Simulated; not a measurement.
# Li2O (111) on Mg(0001): work function and capacitance, part 3 of 6

Aim: how a film of Li2O (111) changes the work function of Mg(0001), and how thick it looks to a field.

Plane-wave DFT, PBE-D3(BJ), built-in PAW.

So far, work function, upper face (eV): step 2 (the bare metal) 3.77; step 3 (7 atoms, units 1) 3.20.

**7. Relaxing in the field, 7 atoms, units 1, field 0.1 V/Å**

This step: plane-wave DFT, PBE-D3(BJ), built-in PAW.

Now the atoms may follow the field. A weak field makes forces of meV/Å to tens of meV/Å, so the force tolerance is set well below the usual one.

Contents of input.yaml:

```yaml
crystal:
  lattice:
    - [3.2668333279, -2.9e-09, 0.0]
    - [-1.6334166614, 2.8291606533, 0.0]
    - [0.0, 0.0, 29.8687185096]
  atoms:
    - { symbol: Mg, position: [0.3333333333, 0.6666666667, 0.3013185851] }
    - { symbol: Mg, position: [0.0, 0.0, 0.3873678006] }
    - { symbol: Mg, position: [0.3333333333, 0.6666666667, 0.4711619959] }
    - { symbol: Mg, position: [0.0, 0.0, 0.5557965683] }
    - { symbol: Li, position: [0.0, 0.0, 0.6623771298] }
    - { symbol: O, position: [0.6666666667, 0.3333333333, 0.6839980073] }
    - { symbol: Li, position: [0.3333333333, 0.6666666667, 0.704279423] }
kpoints:
  mp_grid: { grid: [12, 12, 1] }
hamiltonian:
  xc: pbe
  dispersion: d3bj
scf:
  occupations: { method: fermi_dirac, width: 0.1 }
  convergence: { dr2_threshold: 1.0e-10 }
efield:
  axis: 3
  dipole_correction: true
  ramp_position: 0.97
  ramp_width: 0.06
  amplitude: 0.1
relax:
  f_tol: 0.001
  max_steps: 60
  constraints: [{ sites: [0, 1] }]
output:
  write_potential: true
  write_density: true
  volumetric_format: npy
```

Started as:

```sh
$ dft run input.yaml --threads 4 --pin off --max-ram 8192MiB --backend cpu --events-out ev --progress --plain --runs-dir out
```

Numbers of over 12 decimals in the logs are rounded to 6 here.

Output:

```text
[...]
Crystal: 7 atoms, lattice volume = 276.059 Å³
Basis set: ecut = 420 eV, 5511 PW (Γ), exchange–correlation on 48×48×400 points (8 copies of the dense FFT grid, shifted against one another)
Bands: 33, of which v1, the nominal top of the filled ones, is band 26 counted from 1 (25 counted from 0)
Symmetry: 6 space group operations
[...]
k-points: 19 of 144 (time reversal used)
[...]
SCF iter   1: F=—  HF=-8680.455081 eV  |F-HF|=—  |Δ(HF+E_count)|=         —  Δρ=5.68e-2  dr2=3.59e1  ethr=3.10e-3  p=0.077 e·Å  D=5.04e-2 V/Å  ΔV_dip=-1.51 eV  dr2_dipole=1.37e1  V_vac-E_F(+/−)=5.75/4.51 eV  ⟨swp⟩=9.9  Hψ=3424  notcnv=0
[...]
SCF iter  13: F=-8675.150376 eV  HF=-8675.150376 eV  |F-HF|=4.00e-11  |Δ(HF+E_count)|=  1.46e-11  Δρ=5.86e-8  dr2=1.25e-11  ethr=1.00e-12  p=0.102 e·Å  D=6.70e-2 V/Å  ΔV_dip=-2.00 eV  dr2_dipole=2.91e-13  V_vac-E_F(+/−)=3.89/3.15 eV  ⟨swp⟩=6.9  Hψ=2829  notcnv=0
SCF 1 converged in 13 iterations: F = -8675.150376 eV  dr2 = 1.25e-11
[...]
relax step   1: F+E_penalty+E_count = -8675.15037596 eV  Δ(F+E_penalty+E_count) = +0.000e0 eV  max|allowed force component| = 3.911e-2 eV/Å  Δτ_max = 0.0000 Å  (13 SCF iters, accepted)
[...]
SCF iter   8: F=-8675.150487 eV  HF=-8675.150487 eV  |F-HF|=3.64e-12  |Δ(HF+E_count)|=  1.82e-10  Δρ=5.44e-8  dr2=5.04e-12  ethr=1.00e-12  p=0.104 e·Å  D=6.81e-2 V/Å  ΔV_dip=-2.04 eV  dr2_dipole=9.45e-13  V_vac-E_F(+/−)=3.86/3.15 eV  ⟨swp⟩=7.0  Hψ=2865  notcnv=0
SCF 2 converged in 8 iterations: F = -8675.150487 eV  dr2 = 5.04e-12
relax step   2: F+E_penalty+E_count = -8675.15048708 eV  Δ(F+E_penalty+E_count) = -1.111e-4 eV  max|allowed force component| = 1.102e-2 eV/Å  Δτ_max = 0.0074 Å  (8 SCF iters, accepted)
SCF iter   1: F=—  HF=-8675.150612 eV  |F-HF|=—  |Δ(HF+E_count)|=         —  Δρ=8.59e-5  dr2=8.19e-5  ethr=1.66e-6  p=0.104 e·Å  D=6.81e-2 V/Å  ΔV_dip=-2.04 eV  dr2_dipole=6.18e-6  V_vac-E_F(+/−)=3.86/3.15 eV  ⟨swp⟩=3.2  Hψ=1075  notcnv=0  defer=3
[...]
SCF iter   7: F=-8675.150497 eV  HF=-8675.150497 eV  |F-HF|=3.27e-11  |Δ(HF+E_count)|=  4.24e-10  Δρ=7.59e-8  dr2=4.65e-11  ethr=1.00e-12  p=0.105 e·Å  D=6.86e-2 V/Å  ΔV_dip=-2.05 eV  dr2_dipole=7.76e-12  V_vac-E_F(+/−)=3.85/3.15 eV  ⟨swp⟩=5.6  Hψ=2913  notcnv=0
SCF 3 converged in 7 iterations: F = -8675.150497 eV  dr2 = 4.65e-11
relax step   3: F+E_penalty+E_count = -8675.15049698 eV  Δ(F+E_penalty+E_count) = -9.905e-6 eV  max|allowed force component| = 3.793e-4 eV/Å  Δτ_max = 0.0024 Å  (7 SCF iters, accepted)
[...]
SCF converged after 7 iterations
Free energy (F): -8675.150497 eV
[...]
Internal energy: -8675.072919 eV  (E = F + TS)
E sigma→0 (E₀):  -8675.111708 eV
Entropy (-TS):   -0.077578 eV (-11.083 meV/atom)
Fermi energy:    0.229209 eV
Dipole field:    D = 0.068559 V/Å  (p = 0.104594 e·Å, saw-weighted, corrected)
Work function:   not extracted (applied field tilts the vacuum); planar V_es + V_field profile in the machine report
[...]
--- Forces (eV/Å), atoms counted from 1 ---
  atom   1  Mg    -0.00000000    -0.00000000     0.03175687
  atom   2  Mg     0.00000000     0.00000000    -0.03149058
  atom   3  Mg    -0.00000000    -0.00000000     0.00012913
  atom   4  Mg     0.00000000     0.00000000    -0.00024739
  atom   5  Li     0.00000000     0.00000000    -0.00037926
  atom   6  O     -0.00000000    -0.00000000     0.00009578
  atom   7  Li    -0.00000000    -0.00000000     0.00013740
  max |Σ_I F_I| component: 1.95e-6 eV/Å
--- Band table (eV; the first three rows and the last of 19) ---
  k-point 0: bands = [... 22 lower, -2.5228, -1.7073, -0.6604, -0.6604, -0.4806, 1.6541, 2.6316, 3.2845, ... 3 higher]
  k-point 1: bands = [... 22 lower, -2.4137, -1.6379, -0.8091, -0.7142, -0.3639, 1.7783, 2.7509, 3.4020, ... 3 higher]
  k-point 2: bands = [... 22 lower, -2.1140, -1.4398, -1.1481, -0.8566, -0.0281, 2.1386, 3.1007, 3.7492, ... 3 higher]
  k-point 18: bands = [... 22 lower, -0.2685, -0.2532, -0.1851, 0.4748, 0.4982, 0.5737, 1.7767, 2.1439, ... 3 higher]
--- Relaxed structure (3 steps of the walk, 3 accepted, 0 SCFs on fresh bases) ---
  F+E_penalty+E_count = -8675.15049698 eV   max|allowed force component| = 3.793e-4 eV/Å
  atoms:
    - { symbol: Mg, position: [0.333333, 0.666667, 0.3013185851] }
    - { symbol: Mg, position: [3.172065784597145e-17, 2.832201593401848e-17, 0.387368] }
    - { symbol: Mg, position: [0.333333, 0.666667, 0.471175] }
    - { symbol: Mg, position: [3.172065784597145e-17, 2.832201593401848e-17, 0.555821] }
    - { symbol: Li, position: [3.172065784597145e-17, 2.832201593401848e-17, 0.662214] }
    - { symbol: O, position: [0.666667, 0.333333, 0.683670] }
    - { symbol: Li, position: [0.333333, 0.666667, 0.704162] }
```

Wall time 12 s (4 threads of Arm Neoverse V1, shared host); peak memory 0.58 GiB.

The steps of the relaxation:

```tsv
step	energy less that of the first step (eV)	largest force component (eV/Å)
1	0.0000	0.0391
2	-0.0001	0.0110
3	-0.0001	0.0004
```

Forces are held to the 6 operations that the run works with; a distortion that breaks them can't arise in this run.

The relaxed structure:

```xyz
7
Lattice="3.2668 0.0000 0.0000 -1.6334 2.8292 0.0000 0.0000 0.0000 29.8687" Properties=species:S:1:pos:R:3
Mg    0.0000    1.8861    9.0000
Mg    0.0000    0.0000   11.5702
Mg    0.0000    1.8861   14.0734
Mg    0.0000    0.0000   16.6016
Li    0.0000    0.0000   19.7795
O     1.6334    0.9431   20.4203
Li    0.0000    1.8861   21.0324
```

Numbers from this step:

| Quantity | Value |
| --- | --- |
| energy at zero smearing | -8675.1117 eV |
| dipole along the normal | 0.1046 e·Å |

The relaxation took 3 steps and lowered the energy by 1.2e-4 eV; the largest force on the free atoms ends at 3.8e-4 eV/Å.

The dipole is 0.105 e·Å.

**8. Field on, atoms free, 7 atoms, units 1, field -0.1 V/Å**

The opposite sign, again from the field-free geometry; the difference of the two cancels what relaxes without a field.

input.yaml, as its differences from that of step 7:

```diff
@@ -26,3 +26,3 @@
   ramp_width: 0.06
-  amplitude: 0.1
+  amplitude: -0.1
 relax:
```

Output:

```text
[...]
Crystal: 7 atoms, lattice volume = 276.059 Å³
Basis set: ecut = 420 eV, 5511 PW (Γ), exchange–correlation on 48×48×400 points (8 copies of the dense FFT grid, shifted against one another)
Bands: 33, of which v1, the nominal top of the filled ones, is band 26 counted from 1 (25 counted from 0)
Symmetry: 6 space group operations
[...]
k-points: 19 of 144 (time reversal used)
[...]
SCF iter   1: F=—  HF=-8680.451553 eV  |F-HF|=—  |Δ(HF+E_count)|=         —  Δρ=5.68e-2  dr2=3.72e1  ethr=3.10e-3  p=-0.077 e·Å  D=-5.05e-2 V/Å  ΔV_dip=1.51 eV  dr2_dipole=1.47e1  V_vac-E_F(+/−)=4.55/5.79 eV  ⟨swp⟩=10.3  Hψ=3457  notcnv=0
[...]
SCF iter  13: F=-8675.144658 eV  HF=-8675.144658 eV  |F-HF|=3.46e-11  |Δ(HF+E_count)|=  9.09e-12  Δρ=4.97e-8  dr2=1.25e-11  ethr=1.00e-12  p=-0.045 e·Å  D=-2.95e-2 V/Å  ΔV_dip=0.88 eV  dr2_dipole=1.92e-13  V_vac-E_F(+/−)=2.45/4.32 eV  ⟨swp⟩=7.1  Hψ=2931  notcnv=0
SCF 1 converged in 13 iterations: F = -8675.144658 eV  dr2 = 1.25e-11
[...]
relax step   1: F+E_penalty+E_count = -8675.14465827 eV  Δ(F+E_penalty+E_count) = +0.000e0 eV  max|allowed force component| = 3.853e-2 eV/Å  Δτ_max = 0.0000 Å  (13 SCF iters, accepted)
[...]
SCF iter   8: F=-8675.144767 eV  HF=-8675.144767 eV  |F-HF|=2.36e-11  |Δ(HF+E_count)|=  6.91e-11  Δρ=4.21e-8  dr2=4.40e-12  ethr=1.00e-12  p=-0.047 e·Å  D=-3.06e-2 V/Å  ΔV_dip=0.91 eV  dr2_dipole=3.44e-14  V_vac-E_F(+/−)=2.48/4.32 eV  ⟨swp⟩=7.0  Hψ=2693  notcnv=0
SCF 2 converged in 8 iterations: F = -8675.144767 eV  dr2 = 4.40e-12
relax step   2: F+E_penalty+E_count = -8675.14476674 eV  Δ(F+E_penalty+E_count) = -1.085e-4 eV  max|allowed force component| = 1.101e-2 eV/Å  Δτ_max = 0.0087 Å  (8 SCF iters, accepted)
SCF iter   1: F=—  HF=-8675.144924 eV  |F-HF|=—  |Δ(HF+E_count)|=         —  Δρ=1.28e-4  dr2=1.80e-4  ethr=3.98e-6  p=-0.047 e·Å  D=-3.06e-2 V/Å  ΔV_dip=0.91 eV  dr2_dipole=6.18e-6  V_vac-E_F(+/−)=2.48/4.32 eV  ⟨swp⟩=2.7  Hψ=1078  notcnv=0  defer=3
[...]
SCF iter   7: F=-8675.144777 eV  HF=-8675.144777 eV  |F-HF|=7.28e-12  |Δ(HF+E_count)|=  1.58e-10  Δρ=5.54e-8  dr2=1.93e-11  ethr=1.00e-12  p=-0.047 e·Å  D=-3.10e-2 V/Å  ΔV_dip=0.93 eV  dr2_dipole=7.18e-14  V_vac-E_F(+/−)=2.50/4.32 eV  ⟨swp⟩=7.0  Hψ=2936  notcnv=0
SCF 3 converged in 7 iterations: F = -8675.144777 eV  dr2 = 1.93e-11
relax step   3: F+E_penalty+E_count = -8675.14477725 eV  Δ(F+E_penalty+E_count) = -1.051e-5 eV  max|allowed force component| = 5.150e-4 eV/Å  Δτ_max = 0.0035 Å  (7 SCF iters, accepted)
[...]
SCF converged after 7 iterations
Free energy (F): -8675.144777 eV
[...]
Internal energy: -8675.067376 eV  (E = F + TS)
E sigma→0 (E₀):  -8675.106077 eV
Entropy (-TS):   -0.077401 eV (-11.057 meV/atom)
Fermi energy:    0.280704 eV
Dipole field:    D = -0.031049 V/Å  (p = -0.047368 e·Å, saw-weighted, corrected)
Work function:   not extracted (applied field tilts the vacuum); planar V_es + V_field profile in the machine report
[...]
--- Forces (eV/Å), atoms counted from 1 ---
  atom   1  Mg    -0.00000000    -0.00000000     0.03068081
  atom   2  Mg     0.00000000     0.00000000    -0.03114441
  atom   3  Mg    -0.00000000    -0.00000000    -0.00019468
  atom   4  Mg     0.00000000     0.00000000     0.00038834
  atom   5  Li     0.00000000     0.00000000    -0.00003057
  atom   6  O     -0.00000000    -0.00000000    -0.00021235
  atom   7  Li    -0.00000000    -0.00000000     0.00051498
  max |Σ_I F_I| component: 2.12e-6 eV/Å
--- Band table (eV; the first three rows and the last of 19) ---
  k-point 0: bands = [... 22 lower, -2.4809, -1.6967, -0.6655, -0.6655, -0.4337, 1.7083, 2.4173, 3.4293, ... 3 higher]
  k-point 1: bands = [... 22 lower, -2.3741, -1.6259, -0.8135, -0.7194, -0.3165, 1.8344, 2.5330, 3.5583, ... 3 higher]
  k-point 2: bands = [... 22 lower, -2.0837, -1.4219, -1.1506, -0.8618, 0.0225, 2.1991, 2.8758, 3.9364, ... 3 higher]
  k-point 18: bands = [... 22 lower, -0.2171, -0.2018, -0.1340, 0.5254, 0.5512, 0.6249, 1.8287, 2.1940, ... 3 higher]
--- Relaxed structure (3 steps of the walk, 3 accepted, 0 SCFs on fresh bases) ---
  F+E_penalty+E_count = -8675.14477725 eV   max|allowed force component| = 5.150e-4 eV/Å
  atoms:
    - { symbol: Mg, position: [0.333333, 0.666667, 0.3013185851] }
    - { symbol: Mg, position: [3.172065784597145e-17, 2.832201593401848e-17, 0.387368] }
    - { symbol: Mg, position: [0.333333, 0.666667, 0.471169] }
    - { symbol: Mg, position: [3.172065784597145e-17, 2.832201593401848e-17, 0.555800] }
    - { symbol: Li, position: [3.172065784597145e-17, 2.8322015934018484e-17, 0.662604] }
    - { symbol: O, position: [0.666667, 0.333333, 0.684405] }
    - { symbol: Li, position: [0.333333, 0.666667, 0.704495] }
```

Run time: 12 s. Hardware: 4 threads; peak memory 0.57 GiB; 46 s of CPU time.

Step by step:

```tsv
step	energy less that of the first step (eV)	largest force component (eV/Å)
1	0.0000	0.0385
2	-0.0001	0.0110
3	-0.0001	0.0005
```

Forces are held to the 6 operations that the run works with; a distortion that breaks them can't arise in this run.

The atoms that moved most (Å):

```tsv
atom	dx	dy	dz	length
O6	0.000	0.000	0.012	0.012
Li5	0.000	0.000	0.007	0.007
Li7	0.000	0.000	0.006	0.006
```

This step gave:

```yaml
energy_at_zero_smearing: -8675.1061 eV
dipole_along_the_normal: -0.04737 e·Å
```

The relaxation took 3 steps and lowered the energy by 1.2e-4 eV; the largest force on the free atoms ends at 5.2e-4 eV/Å.

The dipole is -0.0474 e·Å.

**9. Response with the atoms relaxed**

This step: plane-wave DFT, PBE-D3(BJ), built-in PAW; a film on a metal in a field, atoms relaxed.

The two relaxed runs give the static response.

This step gave:

```yaml
equivalent_conductor_thickness_p_eps_0ae: 14.88 Å
vacuum_equivalent_thickness: -0.8805 Å
film_thickness: 4.441 Å
```

Local field over the applied field, running mean. From the potentials at -0.1 and 0.1 V/Å; running mean over 2.57 and then 2.667 Å. The local field over applied field by z:

z (Å), local field over applied field and a bar from the least value:
```
        5      0.939 #############################
        6      0.794 ########################
        7      0.531 ################
        8      0.241 #######
        9      0.057 ##
       10      0.000 
       11      0.000 
       12      0.001 
       13      0.000 
       14      0.002 
       15     -0.002 
       16      0.002 
       17      0.012 #
       18     -0.004 
       19      0.094 ###
       20      0.218 #######
       21      0.272 ########
       22      0.434 #############
       23      0.639 ####################
       24      0.911 ############################
       25      0.985 ##############################
```

From the metal's top layer to the film's top atom it is 4.4 Å, gap included. Seen from far outside, the potential is that of a bare conductor whose surface lies 0.88 Å over the top atom: the vacuum-equivalent thickness, -0.88 Å.

[end of part 3 of 6]

[Logs are printed without paths, hosts, clocks, repeated set-up lines and the standing remarks that a program may print on its own settings, such as how far it seeks lower states.]

[Hosts, paths, dates, database ids (printed as entryN), source tags and the programs' standing remarks are cut or masked in the printed files.]

[Maps of the electrostatic potential energy from the program leave out the sawtooth potential of an applied field or a dipole correction, so their vacuum need not be flat; planar profiles and work functions include it.]
